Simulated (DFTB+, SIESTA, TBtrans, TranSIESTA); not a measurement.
# Transport through C chain with one N atom in line, part 3 of 5

Aim: how much does the transmission of C chain with one N atom in line hang on the level of theory, and what does each level cost? The current runs along the third cell vector; the first and last atoms are layers of the leads.

SIESTA 5.4.2, TranSIESTA 5.4.2, TBtrans 5.4.2, DFTB+ 25.1 with libNEGF and DFTB+ 25.1; PBE, numerical atomic orbitals (DZP), PseudoDojo norm-conserving files converted to PSML; other levels are named step by step (the session's first sound run).

So far, transmission at the Fermi level: step 4 (transmission at zero bias, case PBE, DZP) 1.85. Also open channels of the lead: step 4 2.00.

## 6. Transmission and current under bias, case PBE, DZP, bias 0.5 V

This step: PBE, numerical atomic orbitals (DZP), PseudoDojo norm-conserving files converted to PSML; open system by non-equilibrium Green functions (TBtrans 5.4.2).

The transmission is formed anew from the Hamiltonian under bias, and the current is its integral weighted by the difference of the leads' Fermi functions.

Input file TBT.fdf:

```
TS.Voltage 0.5 eV
%block TBT.k
  1 0 0 0.0
  0 1 0 0.0
  0 0 1 0.0
%endblock TBT.k
%block TBT.Contour.line
  from -2.0125 eV to 2.0125 eV
  delta 0.025 eV
  method mid-rule
%endblock TBT.Contour.line
TBT.T.Bulk true
TBT.DOS.Gf true
TBT.T.Eig 3
TBT.Elecs.Eta 0.0001 eV
TBT.DOS.A true
TBT.Current.Orb true
%include DEV.fdf
```

The run is started by

```bash
OMP_NUM_THREADS=1 tbtrans TBT.fdf > dzp.tbt0.5.out
```

The log of the run:

```text
[set-up: chosen lines alone; mixer, timer, moment and ruler lines and repeats of a warning are left out throughout]
                           *  WELCOME TO TBtrans  *
reinit: Reading from file TBT.fdf
reinit: System Label: DEV
tbt: Number of transport k-points = 1
tbt: Electronic temperature (reference)             =  300.0000 K
tbt: Voltage                                        =    0.5000 Volts
tbt:           >> Electrodes <<
tbt: >> Left
tbt:   Chemical shift                               =    0.250000 eV
tbt:   Electronic temperature                       =  300.000000 K
tbt:   Electrode self-energy imaginary Eta          =  0.1000E-03 eV
tbt: >> Right
tbt:   Chemical shift                               =   -0.250000 eV
tbt:   Electronic temperature                       =  300.000000 K
tbt:   Electrode self-energy imaginary Eta          =  0.1000E-03 eV
ts:              >> TBtrans contour <<
 Left principal cell is perfect!
 Right principal cell is perfect!
Region (5): [A]-device
  [ 7 -- 11 ]
  [ 1 -- 6 ]
  [ 7 -- 10 ]
  [ 12 -- 17 ]
  [ 8 -- 11 ]
Region (2): [TRI] device region
tbt: [memory] sum of electrode and sparse: 1.120 MB
tbt: Estimated file size of DEV.TBT.nc: 2.762 MB
[...]
Currents (ensure entire Fermi function window):
Left -> Right, V [V] / I [A]: 0.500000     V / 0.358379E-04 A
Left -> Right, V [V] / P [W]: 0.500000     V / -.896272E-05 W
```

Elapsed: 12 s, on 1 MPI rank of Intel Xeon Platinum 8259CL at 2.50GHz (Skylake/Cascade Lake), shared host; peak memory 0.19 GiB.

This step gave:

```
transmission at the Fermi level : 1.850
current                         : 7.17e-5 A, both spins
```

One spin; bias 0.5 V. Table of transmission by energy, zero at the mean Fermi level:

```tsv
energy (eV)	transmission
-2.000	1.84
-1.900	1.84
-1.800	1.84
-1.700	1.85
-1.600	1.85
-1.500	1.85
-1.400	1.85
-1.300	1.85
-1.200	1.85
-1.100	1.85
-1.000	1.85
-0.900	1.85
-0.800	1.85
-0.700	1.85
-0.600	1.85
-0.500	1.85
-0.400	1.85
-0.300	1.85
-0.200	1.85
-0.100	1.85
0.000	1.85
0.100	1.85
0.200	1.85
0.300	1.85
0.400	1.85
0.500	1.85
0.600	1.84
0.700	1.84
0.800	1.84
0.900	1.84
1.000	1.84
1.100	1.84
1.200	1.84
1.300	1.83
1.400	1.83
1.500	1.83
1.600	1.83
1.700	1.83
1.800	1.83
1.900	1.82
2.000	1.82
```

The current is 71.7 μA for both spins, so I/V is 1.85 G0. TBtrans prints one spin, half of that. By hand: Landauer's sum over the window from -0.25 to 0.25 eV: T at five even points is 1.85, 1.85, 1.85, 1.85, 1.85, Simpson's rule gives a mean of 1.85, and I ≈ 77.48 µS × 1.85 × 0.5 V = 71.7 μA, with sharp Fermi edges.

## 7. Self-consistent junction under bias, bias 1 V

This step: PBE, numerical atomic orbitals (DZP), PseudoDojo norm-conserving files converted to PSML; open system by non-equilibrium Green functions (TranSIESTA 5.4.2).

The bias moves on to 1 V from the last converged density.

Input file DEV.fdf:

```
SystemLabel DEV
NumberOfAtoms 17
NumberOfSpecies 2
%block ChemicalSpeciesLabel
  1 6 C
  2 7 N
%endblock ChemicalSpeciesLabel
LatticeConstant 1.0 Ang
%block LatticeVectors
  9.000000 0.000000 0.000000
  0.000000 9.000000 0.000000
  0.000000 0.000000 21.711800
%endblock LatticeVectors
AtomicCoordinatesFormat Ang
%block AtomicCoordinatesAndAtomicSpecies
  4.500000 4.500000 0.640000 1
  4.500000 4.500000 1.920000 1
  4.500000 4.500000 3.200000 1
  4.500000 4.500000 4.480000 1
  4.500000 4.500000 5.760000 1
  4.500000 4.500000 7.040000 1
  4.500000 4.500000 8.320000 1
  4.500000 4.500000 9.600000 1
  4.500000 4.500000 10.855900 2
  4.500000 4.500000 12.111800 1
  4.500000 4.500000 13.391800 1
  4.500000 4.500000 14.671800 1
  4.500000 4.500000 15.951800 1
  4.500000 4.500000 17.231800 1
  4.500000 4.500000 18.511800 1
  4.500000 4.500000 19.791800 1
  4.500000 4.500000 21.071800 1
%endblock AtomicCoordinatesAndAtomicSpecies
XC.Functional GGA
XC.Authors PBE
PAO.BasisSize DZP
PAO.EnergyShift 0.01 Ry
PAO.SplitNorm 0.15
Mesh.Cutoff 300 Ry
ElectronicTemperature 300 K
Spin non-polarized
MaxSCFIterations 120
SCF.MustConverge true
SCF.DM.Tolerance 0.002
SCF.H.Tolerance 0.03 eV
TS.SCF.DM.Tolerance 0.0001
TS.SCF.H.Tolerance 3.675e-04 Ry
SCF.Mixer.Method Pulay
SCF.Mixer.Weight 0.1
SCF.Mixer.History 4
WriteMullikenPop 1
%block kgrid.MonkhorstPack
  1 0 0 0.0
  0 1 0 0.0
  0 0 7 0.0
%endblock kgrid.MonkhorstPack
%block TS.Elecs
  Left
  Right
%endblock TS.Elecs
%block TS.Elec.Left
  HS ELEC.TSHS
  chemical-potential Left
  semi-inf-direction -A3
  electrode-position 1
  bulk true
  Eta 0.0001 eV
  Out-of-core true
  tbt.Out-of-core false
%endblock TS.Elec.Left
%block TS.Elec.Right
  HS ELEC.TSHS
  chemical-potential Right
  semi-inf-direction +A3
  electrode-position end -1
  bulk true
  Eta 0.0001 eV
  Out-of-core true
  tbt.Out-of-core false
%endblock TS.Elec.Right
%block TS.ChemPots
  Left
  Right
%endblock TS.ChemPots
%block TS.ChemPot.Left
  mu V/2
  contour.eq
    begin
      C-Left
      T-Left
    end
%endblock TS.ChemPot.Left
%block TS.Contour.C-Left
  part circle
  from -40.0 eV + V/2 to -10 kT + V/2
  points 25
  method g-legendre
%endblock TS.Contour.C-Left
%block TS.Contour.T-Left
  part tail
  from prev to inf
  points 10
  method g-fermi
%endblock TS.Contour.T-Left
%block TS.ChemPot.Right
  mu -V/2
  contour.eq
    begin
      C-Right
      T-Right
    end
%endblock TS.ChemPot.Right
%block TS.Contour.C-Right
  part circle
  from -40.0 eV - V/2 to -10 kT - V/2
  points 25
  method g-legendre
%endblock TS.Contour.C-Right
%block TS.Contour.T-Right
  part tail
  from prev to inf
  points 10
  method g-fermi
%endblock TS.Contour.T-Right
TS.Elecs.Neglect.Principal true
TS.Contours.Eq.Pole 2.5 eV
%block TS.Contours.nEq
  neq
%endblock TS.Contours.nEq
%block TS.Contour.nEq.neq
  part line
  from -|V|/2 - 5 kT to |V|/2 + 5 kT
  delta 0.02 eV
  method mid-rule
%endblock TS.Contour.nEq.neq
Diag.ParallelOverK true
SaveElectrostaticPotential true
DM.UseSaveDM true
SolutionMethod transiesta
TS.Voltage 1.0 eV
TS.SCF.dQ.Converge false
TS.Contours.nEq.Eta 0.005 eV
```

The run is started by

```bash
OMP_NUM_THREADS=1 siesta DEV.fdf > dzp.scf1.out
```

The log of the run:

```text
[...]
initatomlists: Number of atoms, orbitals, and projectors:     17   221   136
siesta: k-grid: Number of k-points = 4
ts: Voltage                                         =    1.0000 Volts
Attempting to read DM, EDM from TSDE file... Succeeded...
InitMesh: MESH = 96 x 96 x 240 = 2211840
[...]
iscf     Eharris(eV)        E_KS(eV)     FreeEng(eV)     dDmax    Ef(eV) dHmax(eV)
[...]
ts-scf:   13    -4109.717721    -4109.718344    -4109.718344  0.000371 -4.763517  0.001961
ts-q:    19.246    22.439     1.625    22.439     1.649  0.210E-01
[...]
ts-q:    19.246    22.439     1.625    22.439     1.649  0.211E-01
ts-scf:   16    -4109.717331    -4109.719552    -4109.719552  0.000072 -4.763517  0.000934
[...]
SCF Convergence by DM+H criterion
max |DM_out - DM_in|         :     0.0000721632
max |H_out - H_in|      (eV) :     0.0009344550
     Q(TS) - Q(dev)          :     0.0210803321
SCF cycle converged after 16 iterations
Total charge                  [Q]  :     69.02108
Excess charge                [dQ]  :  2.10803E-02
siesta:         Total =   -2879.747606
siesta:         Fermi =      -4.763517
dhscf: Vacuum level (max, mean) =    0.396693   -0.195738 eV
Job completed
```

Elapsed: 83 s, on 1 MPI rank; peak memory 0.49 GiB.

This step gave:

```
excess charge of the open region : 0.0211 e
```

Electrostatic, mean over the points within 1.5 Å of the atoms' projections. Potential energy less that at 0 V, bias 1 V against z:

z (Å), potential energy less that at 0 V, bias 1 V (eV) and a bar from the least value:
```
        0      0.500 ##############################
        1      0.472 #############################
        2      0.445 ############################
        3      0.420 ############################
        4      0.400 ###########################
        5      0.391 ###########################
        6      0.411 ###########################
        7      0.488 ##############################
        8      0.309 ########################
        9      0.146 ###################
       10      0.031 ################
       11     -0.011 ##############
       12     -0.097 ############
       13     -0.197 #########
       14     -0.449 #
       15     -0.469 
       16     -0.406 ##
       17     -0.399 ###
       18     -0.412 ##
       19     -0.433 ##
       20     -0.458 #
       21     -0.485
```

The open region is not held to a fixed charge; it ends 0.021 electron over neutrality, which is small. Over a third of the bias falls in the electrode layers or within 2 Å of them; a longer scattering region was not tried.

## 8. Transmission and current under bias, case PBE, DZP, bias 1 V

This step: PBE, numerical atomic orbitals (DZP), PseudoDojo norm-conserving files converted to PSML; open system by non-equilibrium Green functions (TBtrans 5.4.2).

TBT.fdf: that of step 6 with these lines changed.

```diff
@@ -1,2 +1,2 @@
-TS.Voltage 0.5 eV
+TS.Voltage 1.0 eV
 %block TBT.k
```

The run is started by

```bash
OMP_NUM_THREADS=1 tbtrans TBT.fdf > dzp.tbt1.out
```

The log of the run:

```text
[set-up: chosen lines alone; mixer, timer, moment and ruler lines and repeats of a warning are left out throughout]
                           *  WELCOME TO TBtrans  *
reinit: Reading from file TBT.fdf
reinit: System Label: DEV
tbt: Number of transport k-points = 1
tbt: Electronic temperature (reference)             =  300.0000 K
tbt: Voltage                                        =    1.0000 Volts
tbt:           >> Electrodes <<
tbt: >> Left
tbt:   Chemical shift                               =    0.500000 eV
tbt:   Electronic temperature                       =  300.000000 K
[...]
tbt:   Electronic temperature                       =  300.000000 K
tbt:   Electrode self-energy imaginary Eta          =  0.1000E-03 eV
ts:              >> TBtrans contour <<
 Left principal cell is perfect!
 Right principal cell is perfect!
Region (5): [A]-device
  [ 7 -- 11 ]
  [ 1 -- 6 ]
  [ 7 -- 10 ]
  [ 12 -- 17 ]
  [ 8 -- 11 ]
Region (2): [TRI] device region
tbt: [memory] sum of electrode and sparse: 1.120 MB
tbt: Estimated file size of DEV.TBT.nc: 2.762 MB
[...]
Currents (ensure entire Fermi function window):
Left -> Right, V [V] / I [A]:  1.00000     V / 0.715514E-04 A
Left -> Right, V [V] / P [W]:  1.00000     V / -.357990E-04 W
```

Run time: 11 s. Hardware: 1 MPI rank; peak memory 0.19 GiB.

One spin; bias 1 V. The transmission by energy, zero at the mean Fermi level:

energy (eV), transmission and a bar from the least value:
```
   -2.000       1.84 ##################
   -1.900       1.84 ####################
   -1.800       1.84 ######################
   -1.700       1.84 ########################
   -1.600       1.85 #########################
   -1.500       1.85 ##########################
   -1.400       1.85 ###########################
   -1.300       1.85 ############################
   -1.200       1.85 #############################
   -1.100       1.85 #############################
   -1.000       1.85 ##############################
   -0.900       1.85 ##############################
   -0.800       1.85 ##############################
   -0.725       1.85 ##############################
   -0.700       1.85 ##############################
   -0.600       1.85 ##############################
   -0.500       1.85 ##############################
   -0.400       1.85 #############################
   -0.300       1.85 #############################
   -0.200       1.85 ############################
   -0.100       1.85 ############################
    0.000       1.85 ###########################
    0.100       1.85 ##########################
    0.200       1.85 #########################
    0.300       1.84 #########################
    0.400       1.84 ########################
    0.500       1.84 #######################
    0.600       1.84 #####################
    0.700       1.84 ####################
    0.800       1.84 ###################
    0.900       1.84 ##################
    1.000       1.84 ################
    1.100       1.84 ###############
    1.200       1.83 ##############
    1.300       1.83 ############
    1.400       1.83 ##########
    1.500       1.83 #########
    1.600       1.83 #######
    1.700       1.83 #####
    1.800       1.82 ####
    1.900       1.82 ##
    2.000       1.82
```

The current is 143 μA for both spins, so I/V is 1.85 G0. TBtrans prints one spin, half of that.

## 9. Current against voltage, case PBE, DZP

This step: PBE, numerical atomic orbitals (DZP), PseudoDojo norm-conserving files converted to PSML; open system by non-equilibrium Green functions (SIESTA post-processed).

The currents of all voltages are gathered, beside the estimate that a fixed zero-bias T(E) would give.

The current through one cell, both spins by bias:

```tsv
bias (V)	self-consistent (μA)	from the zero-bias transmission (μA)
0.000	0	0
0.500	71.7	71.7
1.000	143	143
```

## 10. The junction at zero bias, case basis SZP

This step: PBE, numerical atomic orbitals (SZP), PseudoDojo norm-conserving files converted to PSML; open system by non-equilibrium Green functions (TranSIESTA 5.4.2).

Changed here: basis SZP. A smaller basis is cheaper as a rule and a larger one more complete; the conductance shows what that is worth. The electrode was run again at this level first.

DEV.fdf: that of step 7 with these lines changed.

```diff
@@ -35,3 +35,3 @@
 XC.Authors PBE
-PAO.BasisSize DZP
+PAO.BasisSize SZP
 PAO.EnergyShift 0.01 Ry
@@ -41,3 +41,3 @@
 Spin non-polarized
-MaxSCFIterations 120
+MaxSCFIterations 200
 SCF.MustConverge true
@@ -46,6 +46,6 @@
 TS.SCF.DM.Tolerance 0.0001
-TS.SCF.H.Tolerance 3.675e-04 Ry
+TS.SCF.H.Tolerance 2.205e-04 Ry
 SCF.Mixer.Method Pulay
 SCF.Mixer.Weight 0.1
-SCF.Mixer.History 4
+SCF.Mixer.History 10
 WriteMullikenPop 1
@@ -139,3 +139,3 @@
 SolutionMethod transiesta
-TS.Voltage 1.0 eV
+TS.Voltage 0 eV
 TS.SCF.dQ.Converge false
```

The run is started by

```bash
OMP_NUM_THREADS=1 siesta DEV.fdf > szp.scf0.out
```

The log of the run:

```text
[...]
initatomlists: Number of atoms, orbitals, and projectors:     17   153   136
siesta: k-grid: Number of k-points = 4
ts: Voltage                                         =    0.0000 Volts
Attempting to read DM, EDM from TSDE file... Failed...
Attempting to read DM from file... Failed...
InitMesh: MESH = 96 x 96 x 240 = 2211840
[...]
iscf     Eharris(eV)        E_KS(eV)     FreeEng(eV)     dDmax    Ef(eV) dHmax(eV)
[...]
ts-scf:    6    -4006.111315    -4006.125465    -4006.125465  0.000114 -7.074839  0.005952
[...]
ts-q:    19.856    22.880     1.130    22.880     1.130  0.160E-01
ts-scf:    9    -4006.131457    -4006.134602    -4006.134602  0.000024 -7.074839  0.000270
[...]
SCF Convergence by DM+H criterion
max |DM_out - DM_in|         :     0.0000242785
max |H_out - H_in|      (eV) :     0.0002702977
     Q(TS) - Q(dev)          :     0.0159739202
SCF cycle converged after 9 iterations
Total charge                  [Q]  :     69.01597
Excess charge                [dQ]  :  1.59739E-02
siesta:         Total =   -2858.673022
siesta:         Fermi =      -7.074839
dhscf: Vacuum level (max, mean) =    0.031156   -0.058065 eV
Job completed
```

It took 61 s on 1 MPI rank; peak memory 0.47 GiB.

This step gave:

```yaml
orbitals: 153
excess_charge_of_the_open_region: 0.016 e
```

The open region is not held to a fixed charge; it ends 0.016 electron over neutrality, which is small.

## 11. T(E) at 0 V, case basis SZP

This step: PBE, numerical atomic orbitals (SZP), PseudoDojo norm-conserving files converted to PSML; open system by non-equilibrium Green functions (TBtrans 5.4.2).

TBT.fdf: that of step 8 with these lines changed.

```diff
@@ -1,2 +1,2 @@
-TS.Voltage 1.0 eV
+TS.Voltage 0 eV
 %block TBT.k
```

The run is started by

```bash
OMP_NUM_THREADS=1 tbtrans TBT.fdf > szp.tbt0.out
```

The log of the run:

```text
[set-up: chosen lines alone; mixer, timer, moment and ruler lines and repeats of a warning are left out throughout]
                           *  WELCOME TO TBtrans  *
reinit: Reading from file TBT.fdf
reinit: System Label: DEV
tbt: Number of transport k-points = 1
tbt: Electronic temperature (reference)             =  300.0000 K
tbt: No applied bias
tbt:           >> Electrodes <<
tbt: >> Left
tbt:   Chemical shift                               =    0.000000 eV
tbt:   Electronic temperature                       =  300.000000 K
[...]
tbt:   Electronic temperature                       =  300.000000 K
tbt:   Electrode self-energy imaginary Eta          =  0.1000E-03 eV
ts:              >> TBtrans contour <<
 Left principal cell is perfect!
 Right principal cell is perfect!
Region (5): [A]-device
  [ 7 -- 11 ]
  [ 1 -- 6 ]
  [ 7 -- 10 ]
  [ 12 -- 17 ]
  [ 8 -- 11 ]
Region (2): [TRI] device region
tbt: [memory] sum of electrode and sparse: 567.316 kB
tbt: Estimated file size of DEV.TBT.nc: 1.381 MB
[...]
Currents (ensure entire Fermi function window):
Left -> Right, V [V] / I [A]:  0.00000     V /  0.00000     A
Left -> Right, V [V] / P [W]:  0.00000     V /  0.00000     W
```

Run time: 5.2 s. Hardware: 1 MPI rank; peak memory 0.19 GiB.

One spin. Table of transmission by energy, zero at the Fermi level:

```tsv
energy (eV)	transmission
-2.000	1.82
-1.900	1.82
-1.800	1.82
-1.700	1.83
-1.600	1.83
-1.500	1.83
-1.400	1.83
-1.300	1.84
-1.200	1.84
-1.100	1.84
-1.000	1.84
-0.900	1.84
-0.800	1.84
-0.700	1.84
-0.600	1.84
-0.500	1.85
-0.400	1.85
-0.300	1.85
-0.200	1.85
-0.100	1.85
0.000	1.85
0.100	1.85
0.200	1.85
0.300	1.85
0.400	1.84
0.500	1.84
0.600	1.84
0.700	1.84
0.800	1.84
0.900	1.84
1.000	1.84
1.100	1.84
1.200	1.84
1.300	1.83
1.400	1.83
1.500	1.83
1.600	1.83
1.700	1.83
1.800	1.82
1.900	1.82
2.000	1.82
```

The conductance is 1.85 G0, within 0.5 % of that of the case PBE, DZP. The largest eigenchannels at the Fermi level pass 0.92 and 0.92.

(Part 3 of 5 ends here.)

[Logs are printed without paths, hosts, clocks, repeated set-up lines and the standing remarks that a program may print on its own settings, such as how far it seeks lower states.]

[Hosts, paths, dates, database ids (printed as entryN), source tags and the programs' standing remarks are cut or masked in the printed files.]

[The hand estimate by Mott's formula is printed only where it lies within 25 % of the full integral.]
